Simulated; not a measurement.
# Fluorite-type ZrO2, displaced supercell (96 atoms): a short ab initio trajectory

How do the atoms of fluorite-type ZrO2, displaced supercell (96 atoms) move, and what local order do they keep?

Program: an electronic-structure code. Level of theory: Kohn-Sham DFT, PBEsol, PAW (set soft_2), plane waves. Results are calculated unless marked as measured.

This is a report of a sequence of runs, with most program output left out.

## 1. Starting point

The cell holds 96 atoms: 32 Zr and 64 O. Cell: a = 10.140 Å, b = 10.140 Å, c = 10.140 Å, α = 90.0°, β = 90.0°, γ = 90.0°. It derives from ZrO2 (fluorite-type), repeated 2×2×2. Fluorite-type ZrO2 (a = 5.07 Å), 2 x 2 x 2 conventional cells; every coordinate displaced by a Gaussian of 0.09 Å.

Before any run, some limits are plain. The Brillouin zone is sampled at Γ only, in a cell whose shortest periodic width is 10 Å.

## 2. Single point at the start

The forces at the start show how far the geometry lies from a minimum of this functional.

File input.yaml:

```yaml
crystal:
  lattice:
    - [10.14, 0.0, 0.0]
    - [0.0, 10.14, 0.0]
    - [0.0, 0.0, 10.14]
  atoms:
    - { symbol: Zr, position: [0.00108, 0.01155, 0.00548] }
    - { symbol: O, position: [0.13218, 0.12372, 0.11893] }
    - { symbol: O, position: [0.38007, 0.37397, 0.37561] }
    - { symbol: Zr, position: [0.98575, 0.24968, 0.24693] }
    - { symbol: O, position: [0.10918, 0.36963, 0.36991] }
    - { symbol: O, position: [0.39033, 0.11862, 0.12613] }
    - { symbol: Zr, position: [0.23213, 0.00631, 0.26489] }
    - { symbol: O, position: [0.37596, 0.12697, 0.36677] }
    - { symbol: O, position: [0.13065, 0.37559, 0.12799] }
    - { symbol: Zr, position: [0.25489, 0.24047, 0.00208] }
    - { symbol: O, position: [0.37568, 0.37839, 0.10582] }
    - { symbol: O, position: [0.12477, 0.12594, 0.36726] }
    - { symbol: Zr, position: [0.00264, 0.00345, 0.51128] }
    - { symbol: O, position: [0.10549, 0.1234, 0.61346] }
    - { symbol: O, position: [0.37949, 0.38257, 0.88356] }
    - { symbol: Zr, position: [0.9963, 0.24402, 0.74312] }
    - { symbol: O, position: [0.12995, 0.37939, 0.87818] }
    - { symbol: O, position: [0.39155, 0.12199, 0.63368] }
    - { symbol: Zr, position: [0.24683, 0.9998, 0.74948] }
    - { symbol: O, position: [0.38569, 0.1211, 0.88277] }
    - { symbol: O, position: [0.12494, 0.36319, 0.63623] }
    - { symbol: Zr, position: [0.22687, 0.23696, 0.50547] }
    - { symbol: O, position: [0.39022, 0.36124, 0.62527] }
    - { symbol: O, position: [0.12952, 0.11552, 0.89449] }
    - { symbol: Zr, position: [0.01002, 0.50803, 0.99398] }
    - { symbol: O, position: [0.13165, 0.62865, 0.12528] }
    - { symbol: O, position: [0.37273, 0.88096, 0.36968] }
    - { symbol: Zr, position: [0.00626, 0.76179, 0.25565] }
    - { symbol: O, position: [0.11191, 0.87917, 0.37384] }
    - { symbol: O, position: [0.37779, 0.62949, 0.11973] }
    - { symbol: Zr, position: [0.2521, 0.51121, 0.23987] }
    - { symbol: O, position: [0.36568, 0.6233, 0.37722] }
    - { symbol: O, position: [0.11851, 0.8832, 0.13574] }
    - { symbol: Zr, position: [0.247, 0.75434, 0.99835] }
    - { symbol: O, position: [0.36365, 0.86728, 0.1401] }
    - { symbol: O, position: [0.1234, 0.63489, 0.36157] }
    - { symbol: Zr, position: [0.0055, 0.49017, 0.50171] }
    - { symbol: O, position: [0.12539, 0.63503, 0.63378] }
    - { symbol: O, position: [0.37849, 0.87912, 0.86793] }
    - { symbol: Zr, position: [0.99865, 0.73601, 0.76109] }
    - { symbol: O, position: [0.11955, 0.8779, 0.89329] }
    - { symbol: O, position: [0.37701, 0.62251, 0.64142] }
    - { symbol: Zr, position: [0.24545, 0.49302, 0.73715] }
    - { symbol: O, position: [0.38423, 0.6352, 0.86666] }
    - { symbol: O, position: [0.12845, 0.86905, 0.6176] }
    - { symbol: Zr, position: [0.24631, 0.76831, 0.50589] }
    - { symbol: O, position: [0.36792, 0.87375, 0.63092] }
    - { symbol: O, position: [0.10589, 0.6167, 0.8789] }
    - { symbol: Zr, position: [0.50657, 0.99583, 0.99751] }
    - { symbol: O, position: [0.63573, 0.11638, 0.13591] }
    - { symbol: O, position: [0.8739, 0.37521, 0.37468] }
    - { symbol: Zr, position: [0.50417, 0.24927, 0.25109] }
    - { symbol: O, position: [0.61997, 0.36346, 0.37164] }
    - { symbol: O, position: [0.8618, 0.11517, 0.09741] }
    - { symbol: Zr, position: [0.74817, 0.99595, 0.23869] }
    - { symbol: O, position: [0.87954, 0.12362, 0.38655] }
    - { symbol: O, position: [0.61511, 0.37097, 0.12009] }
    - { symbol: Zr, position: [0.73872, 0.26717, 0.99807] }
    - { symbol: O, position: [0.88515, 0.37128, 0.12989] }
    - { symbol: O, position: [0.63016, 0.10894, 0.39174] }
    - { symbol: Zr, position: [0.50298, 0.9843, 0.51737] }
    - { symbol: O, position: [0.62689, 0.12502, 0.61897] }
    - { symbol: O, position: [0.89272, 0.37453, 0.87438] }
    - { symbol: Zr, position: [0.50157, 0.24309, 0.74802] }
    - { symbol: O, position: [0.61406, 0.38704, 0.87368] }
    - { symbol: O, position: [0.88502, 0.12146, 0.61592] }
    - { symbol: Zr, position: [0.75683, 0.0046, 0.74762] }
    - { symbol: O, position: [0.86534, 0.12655, 0.87348] }
    - { symbol: O, position: [0.63314, 0.38167, 0.63813] }
    - { symbol: Zr, position: [0.74761, 0.25244, 0.51679] }
    - { symbol: O, position: [0.85812, 0.3789, 0.63162] }
    - { symbol: O, position: [0.62718, 0.10944, 0.86618] }
    - { symbol: Zr, position: [0.48488, 0.49072, 0.00215] }
    - { symbol: O, position: [0.61751, 0.64255, 0.14843] }
    - { symbol: O, position: [0.86645, 0.8757, 0.38836] }
    - { symbol: Zr, position: [0.50357, 0.75798, 0.24647] }
    - { symbol: O, position: [0.61349, 0.87054, 0.38167] }
    - { symbol: O, position: [0.88581, 0.6231, 0.14349] }
    [... 12 atom lines left out ...]
    - { symbol: Zr, position: [0.75284, 0.51639, 0.74308] }
    - { symbol: O, position: [0.86311, 0.64255, 0.88025] }
    - { symbol: O, position: [0.62905, 0.87845, 0.62334] }
    - { symbol: Zr, position: [0.75429, 0.7335, 0.51243] }
    - { symbol: O, position: [0.87744, 0.86482, 0.61443] }
    - { symbol: O, position: [0.61146, 0.6274, 0.86638] }
kpoints:
  mp_grid: { grid: [1, 1, 1] }
hamiltonian:
  xc: pbesol
scf:
  occupations: { method: fermi_dirac, width: 0.078 }
output:
  forces: true
```

Started as:

```console
dft run input.yaml --threads 4 --pin off --max-ram 8192MiB --backend cpu --events-out ev --progress --plain --runs-dir out
```

Elapsed: 17 s, on 4 threads of Arm Neoverse V2, shared host; peak memory 1.6 GiB; 63 s of CPU time.

Read from the output:

- free energy: -168159.3737 eV
- free energy per atom: -1751.6601 eV/atom
- SCF cycles: 10
- r.m.s. force component: 1.907 eV/Å
- longest force: 7.542 eV/Å
- Fermi energy: 13.93 eV

The r.m.s. force component of 1.9 eV/Å sets the starting point.

Length of the force by element:

```csv
element,coordination,atoms,mean length of the force (eV/Å),spread,least,most
O,all,64,2.63,1.30,0.431,7.21
Zr,all,32,3.54,1.72,0.636,7.54
```

## 3. Dynamics started at 900 K

A Nosé–Hoover thermostat steers the temperature while disturbing the dynamics little. The time step is 1.0 fs.

Changes to input.yaml since step 2:

```diff
@@ -15 +15,8 @@
   forces: true
+md:
+  timestep: 1.0
+  n_steps: 190
+  ensemble: nvt_nose_hoover
+  temperature: 900
+  initial_velocities: maxwell_boltzmann
+  seed: 3685
```

Wall time 29 min (4 threads); peak memory 1.8 GiB; 1.9 h of CPU time.

The program notes that it switched symmetry off.

The trajectory, sampled:

```csv
time (fs),T (K),potential (meV/atom),conserved (meV/atom)
0.0,900,0.0,0.00
13.0,1521,-80.1,-0.27
25.0,1196,-41.6,-0.10
38.0,1188,-45.5,-0.16
51.0,1208,-54.2,-0.19
63.0,1197,-59.0,-0.16
76.0,1286,-77.6,-0.19
89.0,1129,-63.7,-0.17
101.0,1209,-78.7,-0.21
114.0,1132,-74.0,-0.17
127.0,1160,-82.4,-0.22
139.0,1074,-75.9,-0.18
152.0,1087,-82.5,-0.20
165.0,1051,-82.8,-0.22
177.0,988,-79.0,-0.20
190.0,1035,-89.5,-0.22
```

Mean square displacement from the first frame to the last: Zr 0.057 Å², O 0.15 Å².

Mean square displacement against time lag:

```csv
time lag (fs),O (Å²),Zr (Å²)
1.0,1.9e-4,2.7e-5
4.0,0.00309,4.3e-4
8.0,0.0120,0.00168
12.0,0.0254,0.00371
16.0,0.0416,0.00642
20.0,0.0584,0.00968
24.0,0.0740,0.0134
28.0,0.0871,0.0174
32.0,0.0970,0.0216
36.0,0.104,0.0258
40.0,0.108,0.0301
44.0,0.110,0.0342
48.0,0.111,0.0382
51.0,0.112,0.0410
55.0,0.114,0.0446
59.0,0.118,0.0479
63.0,0.122,0.0509
67.0,0.127,0.0535
71.0,0.133,0.0559
75.0,0.138,0.0579
79.0,0.143,0.0597
83.0,0.146,0.0612
87.0,0.148,0.0624
91.0,0.149,0.0633
95.0,0.149,0.0641
```

Over the second half of 190 fs the temperature averages 1096 K, falling from about 1181 to 1006 K (means over the first and last quarter of that half). The conserved energy stays within 0.29 meV/atom, peak to peak. From first frame to last O has the largest mean square displacement, 0.15 Å² at the end; the farthest move is 0.68 Å. The mean temperature of 1096 K lies well off the 900 K of the input, so the thermostat hasn't yet brought the run to equilibrium. The run spans 0.19 ps, too short for its means to be equilibrium values.

## 4. Local order late in the run

The g(r) is a mean over the second half; what follows it is taken at the last frame.

Bonds before and after, by the cutoffs listed below:

```csv
pair,bonds before,bonds after,mean before (Å),mean after (Å),spread before (Å),spread after (Å)
O-Zr,256,256,2.203,2.218,0.123,0.207
```

Density 6.28 g/cm³, 10.86 Å³ an atom.

Mean of 13 frames. g(r), total and by pair (bins of 0.2 Å):

```csv
r (Å),total,O-O,O-Zr,Zr-Zr
1.80,0.09,0.00,0.19,0.00
2.00,1.77,0.00,3.99,0.00
2.20,1.94,0.14,4.21,0.00
2.40,1.52,1.79,1.65,0.00
2.60,1.57,2.99,0.54,0.00
2.80,0.56,1.07,0.18,0.00
3.00,0.23,0.47,0.04,0.00
3.20,0.42,0.93,0.00,0.04
3.40,0.92,1.33,0.02,2.90
3.60,1.48,1.34,0.17,7.35
3.80,1.00,1.08,0.72,1.82
4.00,1.24,0.83,1.97,0.01
4.20,1.81,0.96,3.11,0.00
4.40,1.44,1.06,2.19,0.00
4.60,0.53,0.60,0.60,0.00
4.80,0.22,0.37,0.06,0.26
5.00,0.60,0.88,0.09,1.55
5.20,0.88,1.00,0.70,1.14
5.40,1.21,0.98,1.71,0.08
5.60,1.33,1.34,1.64,0.00
5.80,0.95,1.41,0.72,0.04
6.00,0.96,1.52,0.27,1.46
6.20,1.42,1.55,0.45,4.79
6.40,1.19,1.02,1.23,1.71
6.60,0.94,0.41,1.69,0.07
6.80,0.61,0.27,1.10,0.03
7.00,0.57,0.55,0.52,0.86
7.20,1.00,0.99,0.84,1.68
```

Bonds by pair of elements; cutoffs follow the first minimum of g(r), held within bounds set by covalent radii, and pairs that aren't listed don't count as bonded:

```csv
pair A-B,cutoff (Å),bonds,mean length (Å),spread (Å),shortest (Å),B about A,A about B
O-Zr,3.21,256,2.22,0.207,1.89,4,8
```

How many atoms have how many bonded neighbours:

```csv
element,mean,4,8
O,4,64,0
Zr,8,0,32
```

Bond angles, per cent of each kind in bins of 5°:

```csv
angle (°),O-Zr-O,Zr-O-Zr
55–60,0.6,0.0
60–65,5.5,0.0
65–70,12.5,0.0
70–75,14.8,0.0
75–80,7.5,0.0
80–85,1.9,0.0
85–90,1.2,0.3
90–95,2.8,3.6
95–100,3.5,13.0
100–105,6.6,22.9
105–110,8.8,16.9
110–115,7.1,17.4
115–120,6.4,13.5
120–125,3.9,7.8
125–130,2.1,3.4
130–135,0.4,1.0
135–140,0.1,0.0
140–145,0.0,0.0
145–150,0.0,0.0
150–155,0.1,0.0
155–160,2.6,0.0
160–165,2.9,0.0
165–170,3.5,0.0
170–175,3.4,0.0
175–180,1.9,0.0
```

Bond angles (no mean is given where the spread exceeds 20°):

```csv
angle,count,mean (°),spread (°)
O-Zr-O,896,-,-
Zr-O-Zr,384,109,8.9
```

First main peaks of g(r), for some of the pairs, lie near 2.57 Å (O-O), 2.09 Å (O-Zr) and 3.58 Å (Zr-Zr). By these cutoffs all O atoms have 4 and all Zr atoms have 8 bonded neighbours.

## 5. Single point at the last frame

The last frame is solved again with fuller output, to read the electronic structure of a thermally displaced geometry.

File input.yaml:

```yaml
crystal:
  lattice:
    - [10.14, 0.0, 0.0]
    - [0.0, 10.14, 0.0]
    - [0.0, 0.0, 10.14]
  atoms:
    - { symbol: Zr, position: [0.98163, 0.00169, 0.99685] }
    - { symbol: O, position: [0.11455, 0.12972, 0.10377] }
    - { symbol: O, position: [0.32912, 0.3553, 0.34866] }
    - { symbol: Zr, position: [0.99736, 0.25618, 0.25166] }
    [... 86 atom lines left out ...]
    - { symbol: Zr, position: [0.75055, 0.48656, 0.7495] }
    - { symbol: O, position: [0.91685, 0.63331, 0.91963] }
    - { symbol: O, position: [0.63957, 0.86663, 0.62843] }
    - { symbol: Zr, position: [0.74625, 0.76454, 0.49971] }
    - { symbol: O, position: [0.88462, 0.87957, 0.59863] }
    - { symbol: O, position: [0.65845, 0.63296, 0.86471] }
kpoints:
  mp_grid: { grid: [1, 1, 1] }
hamiltonian:
  xc: pbesol
scf:
  occupations: { method: fixed }
output:
  forces: true
  stress: true
  populations: true
  dos:
    method: { smearing: { sigma: 0.08 } }
    de: 0.1
    projected: { site_lists: { O: [O], Zr: [Zr] } }
  eigenvalues: true
  write_density: true
  write_potential: true
  volumetric_format: npy
```

Wall time 28 s (4 threads); peak memory 1.6 GiB; 1.8 min of CPU time.

The run gave:

- free energy: -168167.9662 eV
- free energy per atom: -1751.7496 eV/atom
- SCF cycles: 9
- pressure: 10.56 GPa
- r.m.s. force component: 1.173 eV/Å
- longest force: 4.684 eV/Å
- Fermi energy: 12.14 eV
- gap (highest filled to lowest empty level): 3.366 eV
- spilling of the projection: 0.004458

Length of the force by element:

```csv
element,coordination,atoms,mean length of the force (eV/Å),spread,least,most
O,all,64,1.82,0.846,0.424,4.68
Zr,all,32,1.92,0.79,0.796,4.10
```

Löwdin charges by element (they lack the spilled electrons, 0.036 e an atom on average):

```csv
element,coordination,atoms,mean charge (e),spread,least,most
O,all,64,-0.637,0.023,-0.690,-0.565
Zr,all,32,1.38,0.0367,1.30,1.44
```

States in the cell by windows of 1 eV, zero at the Fermi level; the larger projections on atomic orbitals stand beside the total:

```csv
from (eV),to (eV),total,O p,Zr d,O s
-18,-17,25.0,0.1,2.6,17.9
-17,-16,66.9,0.3,7.7,52.0
-16,-15,34.1,0.1,2.8,28.5
-15,-7,0.0,0.0,0.0,0.0
-7,-6,2.4,1.5,0.7,0.0
-6,-5,32.0,21.8,8.8,0.1
-5,-4,80.9,56.9,20.6,0.4
-4,-3,63.3,49.5,9.7,1.0
-3,-2,76.4,64.1,8.2,1.0
-2,-1,64.9,56.0,6.6,0.6
-1,0,62.4,57.2,3.6,0.3
0,1,1.6,1.5,0.1,0.0
1,3,0.0,0.0,0.0,0.0
3,4,26.0,2.7,22.4,0.2
4,5,64.2,7.4,54.4,0.6
```

The curve was stored every 0.10 eV, coarse against its broadening of 0.08 eV, so these counts are rough.

With fixed occupations the program's Fermi level is the highest filled level; weight inside the gap is the broadening of levels at its edges.

Between -26 and -18 eV lie 117 more states.

The stored curve holds about 627 of the 768 electrons; the rest, give or take the few that broadening carries across the Fermi level, lie in deeper levels below its range.

The levels nearest the highest filled one (over half full), pooled over k-points and spins:

```csv
level less the highest filled one (eV),occupation
-0.332,2
-0.298,2
-0.230,2
-0.196,2
-0.117,2
0,2
3.37,0
3.38,0
3.47,0
3.60,0
3.61,0
3.66,0
```

Valence density in the bc plane at fractional x = 0.620, with atoms of O within 0.2 Å of it. It is the smooth field of the valence electrons, not physical close to the nuclei.

Values in e/Å³, 13 rows by 16 columns, each cell a mean:
```
0.1 0.2 0.3 0.2 0.3 1.5 1.7 0.4 0.2 0.4 0.5 0.2 0.1 0.3 0.5 0.2
0.2 1.2 3.8 1.2 0.4 3.6 3.8 0.5 0.2 1.6 3.1 0.7 0.3 2.1 4.7 1.0
0.2 1.1 3.4 1.2 0.2 0.5 0.5 0.2 0.2 0.6 1.0 0.4 0.3 1.0 2.0 0.5
0.1 0.3 0.4 0.2 0.2 0.7 0.7 0.2 0.2 0.3 0.4 0.2 0.3 0.5 0.5 0.2
0.3 2.2 2.7 0.5 0.5 4.1 4.1 0.5 0.5 3.3 3.5 0.4 0.5 3.4 3.5 0.5
0.3 2.6 3.1 0.5 0.3 1.4 1.4 0.3 0.4 2.4 2.4 0.3 0.3 1.4 1.5 0.3
0.2 0.3 0.3 0.2 0.2 0.4 0.9 0.4 0.2 0.3 0.3 0.2 0.1 0.3 0.4 0.2
0.2 1.2 1.8 0.4 0.2 1.8 5.0 1.4 0.2 1.4 3.2 0.8 0.2 1.5 4.2 1.3
0.3 2.8 4.4 0.8 0.2 0.6 1.5 0.5 0.3 1.9 4.2 1.0 0.2 1.3 3.4 1.0
0.2 0.4 0.6 0.2 0.1 0.2 0.2 0.2 0.2 0.3 0.4 0.3 0.4 0.3 0.3 0.2
0.2 0.5 0.3 0.1 0.4 2.4 1.8 0.3 0.3 1.0 0.9 0.3 0.4 1.5 1.7 0.3
0.7 4.2 2.8 0.3 0.5 3.6 2.8 0.4 0.6 4.7 3.9 0.5 0.5 3.6 4.3 0.6
0.4 2.0 1.4 0.2 0.2 0.4 0.3 0.2 0.3 1.0 0.9 0.2 0.2 0.5 0.5 0.2
```
Columns run along b (10.1 Å), rows up along c (10.1 Å). Atoms in or near the plane, at fractional coordinates: O at (0.10, 0.09), O at (0.39, 0.41), O at (0.36, 0.13), O at (0.13, 0.35), O at (0.12, 0.60), O at (0.37, 0.89), O at (0.37, 0.63), O at (0.15, 0.84), O at (0.61, 0.11), O at (0.89, 0.38), O at (0.87, 0.12), O at (0.64, 0.37), O at (0.62, 0.62), O at (0.89, 0.86) and more.

Electrostatic potential energy in the bc plane at fractional x = 0.620, with atoms of O within 0.2 Å of it. With pseudopotentials it is smooth inside the atoms' cores, unlike the true potential.

Values in eV, 13 rows by 16 columns, each cell a mean:
```
 14  16  16  14  14   1  -1   8   8  13  12  12  12  14  13  14
 16   6 -18   5  14 -18 -20  11  13  -1 -17  11  14  -6 -26   7
 15   6 -15   4  13  12  12  12  12  11   5   9   8   5  -3  12
 13  14  14  11  10   9  10  11  12  14  14   9   7  10  13  14
 14  -5 -10  12  12 -22 -22  12  13 -15 -16  13  12 -17 -18  14
 13 -10 -14  10  12   2   2  12  11  -7  -7  13  13   2   2  13
 10  14  14  10   8  11   8  10  10  14  15  12  10  13  13  11
 14   5  -2  11  12  -3 -28   2  14   3 -13   9  14   1 -21   3
 14 -12 -24   9  14  11   1  10  12  -3 -21   5  12   3 -15   6
 11  12  12  13  12  14  14  10   8  12  12   7   3  10  14  12
 13  13  15  15  13  -7  -2  13  12   6   7   9   6  -1  -1  13
 11 -22 -11  15  13 -18 -11  14  10 -25 -21  12  11 -18 -23  12
 12  -4   3  13  13  14  13   9   9   5   7  10  10  11  12  13
```
Columns run along b (10.1 Å; values clipped at the 3rd and 97th percentile), rows up along c (10.1 Å). Atoms in or near the plane, at fractional coordinates: O at (0.10, 0.09), O at (0.39, 0.41), O at (0.36, 0.13), O at (0.13, 0.35), O at (0.12, 0.60), O at (0.37, 0.89), O at (0.37, 0.63), O at (0.15, 0.84), O at (0.61, 0.11), O at (0.89, 0.38), O at (0.87, 0.12), O at (0.64, 0.37), O at (0.62, 0.62), O at (0.89, 0.86) and more.

Mean Löwdin charges: O -0.64, Zr +1.38 e (they miss 0.45 % of the electrons, so they add up to more than the cell's charge). The largest share in the top eV of filled states is O p (93 % of the projected weight), and in the lowest eV of empty states Zr d (88 % of the projected weight).

Local excerpt of 11 atoms (numbers count through the whole input) about O50, which bears the longest force; x, y, z are measured from there.

```csv
atom,x,y,z,distance (Å),bonds,Löwdin charge (e),Fx,Fy,Fz (eV/Å)
O50,0.00,0.00,0.00,0.00,4,-0.65,3.62,2.31,1.87
Zr49,-1.24,-1.14,-0.87,1.90,8,1.30,1.00,-0.17,-3.00
Zr58,1.51,1.44,-0.83,2.25,8,1.43,-1.67,0.32,-0.82
Zr55,1.44,-0.93,1.62,2.36,8,1.39,-0.23,-2.13,0.98
O81,0.21,-2.37,0.36,2.41,4,-0.61,1.40,-0.06,0.39
O6,-2.37,0.28,0.70,2.49,4,-0.64,-1.13,-0.53,-1.34
O72,0.26,0.42,-2.50,2.55,4,-0.62,1.88,-1.33,0.42
O57,0.27,2.57,0.48,2.63,4,-0.68,0.19,-0.01,1.92
Zr52,-1.24,1.63,1.73,2.68,8,1.39,1.26,-0.15,0.49
O60,0.28,0.24,2.70,2.72,4,-0.62,-0.64,2.71,-0.35
O54,2.72,0.33,0.60,2.80,4,-0.64,-1.67,-1.04,-0.93
```

The column of bonds counts only the pairs O-Zr within 3.21 Å; other neighbours, such as metal atoms beside each other in a compound, aren't counted, and periodic images can show an atom twice.

## 6. Summary of results

```json
{
  "mean temperature, second half": "1096 K",
  "temperature swing, second half": "71.23 K",
  "slope of the conserved energy against time, by least squares": "-0.4061 meV/atom/ps",
  "free energy per atom": "-1751.7496 eV/atom",
  "density": "6.28 g/cm³",
  "pressure": "10.56 GPa",
  "r.m.s. force component": "1.173 eV/Å",
  "gap (highest filled to lowest empty level)": "3.366 eV",
  "wall time of the 3 DFT runs": "30 min"
}
```

Over the second half of 190 fs the temperature averages 1096 K, falling from about 1181 to 1006 K (means over the first and last quarter of that half). The conserved energy stays within 0.29 meV/atom, peak to peak. The mean temperature of 1096 K lies well off the 900 K of the input, so the thermostat hasn't yet brought the run to equilibrium. The run spans 0.19 ps, too short for its means to be equilibrium values. By these cutoffs all O atoms have 4 and all Zr atoms have 8 bonded neighbours. The highest filled and lowest empty levels differ by 3.37 eV at Γ alone; the mesh holds the band edges only if they fold onto it, so the gap at this level can be narrower or closed, while semilocal functionals tend to narrow gaps against experiment.

Caveats: The stress is far from hydrostatic: its diagonal is 9.9, 9.3, 12.6 GPa, compression counted positive. The pressure of 11 GPa is that of one thermal frame at a volume set beforehand, without the kinetic term.

[Logs are printed without paths, hosts, clocks, repeated set-up lines and the standing remarks that a program may print on its own settings, such as how far it seeks lower states.]

[Hosts, paths, dates, database ids (printed as entryN), source tags and the programs' standing remarks are cut or masked in the printed files.]
